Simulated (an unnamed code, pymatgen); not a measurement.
## ZnCr₂As₂: calculated diffraction lines

Space group P-3m1 (no. 164), a = 4.4259 Å, c = 4.9916 Å.

```csv
site,atom,x,y,z
2d,As,2/3,1/3,0.3044
1a,Zn,0,0,0
2d,Cr,2/3,1/3,0.8090
```

The structure is made up (other elements in a known structure type) and was relaxed with DFT (PBE) in that symmetry; it need not be stable.

Q: Which lines appear with X-rays of λ = 0.4592 Å between 1° and 18°, and how strong are they (lines of intensity 2 or more; isotropic B of 1.18 Å² (As), 1.13 Å² (Zn) and 1.44 Å² (Cr))?

| 2θ (°) | d (Å) | I | hkl |
| --- | --- | --- | --- |
| 5.273 | 4.9916 | 8.7 | 001 |
| 6.868 | 3.8329 | 14.8 | 100 |
| 8.663 | 3.0401 | 33.4 | 101 |
| 10.557 | 2.4958 | 6.9 | 002 |
| 11.911 | 2.2130 | 100.0 | 110 |
| 12.605 | 2.0915 | 77.1 | 012 |
| 13.033 | 2.0230 | 4.5 | 111 |
| 14.746 | 1.7891 | 7.8 | 021 |
| 15.941 | 1.6558 | 11.0 | 112 |
| 17.376 | 1.5200 | 26.1 | 202 |

The strongest lines are 110 at 11.91°, 012 at 12.61° and 101 at 8.66°. Calculated with pymatgen: kinematic powder X-ray diffraction, neutral independent atoms without anomalous dispersion, Lorentz-polarisation factor of an unpolarised beam without monochromator. In this Laue class inequivalent planes fall at the same angle; a line is named by one strong member, which may differ between radiations.

Intensity goes as |F|² × multiplicity × Lorentz-polarisation factor, with F = Σ f exp(−B s²) × Σ exp 2πi(hx + ky + lz) over the elements, s = sin θ/λ (f in electrons):

| hkl | s (Å⁻¹) | As: f·T × phase sum | Zn: f·T × phase sum | Cr: f·T × phase sum | abs F | m | LP | I |
| --- | --- | --- | --- | --- | --- | --- | --- | --- |
| 110 | 0.226 | 23.79 × (2.00) | 22.04 × (1.00) | 16.12 × (2.00) | 101.9 | 6 | 182.8 | 100.0 |
| 111 | 0.247 | 22.79 × (-0.67) | 21.07 × (1.00) | 15.22 × (0.72) | 16.8 | 12 | 152.3 | 4.5 |
| 001 | 0.100 | 30.10 × (-0.67) | 27.60 × (1.00) | 21.47 × (0.72) | 23.0 | 2 | 942.2 | 8.7 |

For 110, |F| is 100 % of what all atoms in phase would give; for 111 it is 17 %.

Predict the lines for neutrons of λ = 2.52 Å, 0° to 150° (lines of intensity 2 or more), with no thermal factor.

```
 2θ (°)   d (Å)      I  hkl
 29.242  4.9916    3.2  001
 38.383  3.8329    7.9  100
 48.971  3.0401   33.4  101
 60.643  2.4958    5.8  002
 69.413  2.2130  100.0  110
 74.090  2.0915   84.3  012
 77.045  2.0230    3.9  111
 82.213  1.9165    2.5  200
 89.538  1.7891   14.8  021
 98.450  1.6639    3.8  003
 99.098  1.6558   20.3  112
111.289  1.5263    4.2  013
111.978  1.5200   63.5  202
120.856  1.4487    4.3  210
129.816  1.3913   30.1  211
142.686  1.3299   29.6  113
```

The strongest lines are 110 at 69.41°, 012 at 74.09° and 202 at 111.98°. Calculated with pymatgen: kinematic powder neutron diffraction, constant wavelength, bound coherent scattering lengths of natural elements, Lorentz factor 1/(sin² θ cos θ), nuclear scattering alone. In this Laue class inequivalent planes fall at the same angle; a line is named by one strong member, which may differ between radiations.

Scattering powers: As Z = 33, b = 6.58 fm, Zn Z = 30, b = 5.68 fm and Cr Z = 24, b = 3.635 fm.

Run times and hardware (ZnCr2As2), all on 4 threads of Arm Neoverse V2, shared host:

| program | run | level | atoms | k-mesh | cutoff | wall time |
| --- | --- | --- | --- | --- | --- | --- |
| pymatgen | X-ray powder pattern | – | – | – | – | 1.2 s |
| pymatgen | neutron powder pattern | – | – | – | – | 1.2 s |
| unnamed code | cell relaxation | PBE, spin-polarised | 5 | 8×8×4 | 420 eV | 98 s |

[Logs are printed without paths, hosts, clocks, repeated set-up lines and the standing remarks that a program may print on its own settings, such as how far it seeks lower states.]

[A formula made up here can match a known compound.]
